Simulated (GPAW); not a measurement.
Entries from a set of simulations; values are calculated unless marked as measured.

```cif
data_zn7cds8
_symmetry_space_group_name_H-M 'P 1'
_symmetry_Int_Tables_number 1
_cell_length_a 7.7234
_cell_length_b 7.7234
_cell_length_c 7.7234
_cell_angle_alpha 60.000
_cell_angle_beta 60.000
_cell_angle_gamma 60.000
_cell_volume 325.77
loop_
_atom_site_label
_atom_site_type_symbol
_atom_site_fract_x
_atom_site_fract_y
_atom_site_fract_z
_atom_site_occupancy
Zn1 Zn 0.99912 0.99930 0.99996 1
S2 S 0.12404 0.12400 0.12493 1
Zn3 Zn 0.99997 0.99814 0.50050 1
S4 S 0.12341 0.12507 0.62539 1
Zn5 Zn 0.00002 0.49873 0.99954 1
S6 S 0.10595 0.63007 0.13112 1
Zn7 Zn 0.99720 0.50014 0.50047 1
S8 S 0.12452 0.62321 0.62459 1
Zn9 Zn 0.49834 0.99984 0.99996 1
S10 S 0.63011 0.10483 0.13202 1
Zn11 Zn 0.49829 0.99987 0.50135 1
S12 S 0.62428 0.12434 0.62504 1
Cd13 Cd 0.49920 0.49746 0.99949 1
S14 S 0.63063 0.63051 0.12884 1
Zn15 Zn 0.49914 0.49881 0.49732 1
S16 S 0.62844 0.63074 0.60635 1
_calc_subject 'S K ELNES/XANES of zinc-blende (ZnS)₁₋ₓ(CdS)ₓ at x = 0.125 from DFT'
_calc_method 'X-ray absorption from dipole matrix elements to empty bands, plane-wave PAW LDA (and 2 further levels or steps)'
_calc_program 'GPAW 26.7.0'
_calc_settings_of_one_run 'absorber element S, edge K, core hole XCH, cutoff 400 eV, 3×3×3 k-mesh, smearing width 0.04 eV, charge keyword -1 e, hole distance 7.723 Å, k mesh spectrum 4×4×4, empty bands 167, core width tabulated 0.59 eV'
_calc_cost '6 runs, 14 min in all on 4 MPI ranks of Intel Xeon at 2.60GHz (Ice Lake), shared host (the runs of this entry)'
_calc_absorber_and_edge 'S K, atom 2 of the ground-state input (counted from 1)'
_calc_surroundings '4 Zn at 2.36 Å (tetrahedral)'
_calc_highest_intensity_below_16_ev '2.9 eV above the zero, height 1.94'
_calc_photon_energy_of_the_zero_with_the_added_terms '2458.3 eV (raw 2475.1 eV; LDA puts this hole about 9 eV below PBE, itself good to a few eV)'
```

[Logs are printed without paths, hosts, clocks, repeated set-up lines and the standing remarks that a program may print on its own settings, such as how far it seeks lower states.]

[Hosts, paths, dates, database ids (printed as entryN), source tags and the programs' standing remarks are cut or masked in the printed files.]

[Lists of maxima count a maximum above −3 eV only where it reaches 4 % of the highest in the window and stands out from its surroundings by 2 % of it (1.5 % where it reaches 55 %); shoulders and weaker maxima are passed over, and of the rest the first, up to two pre-edge ones and the few strongest are named.]
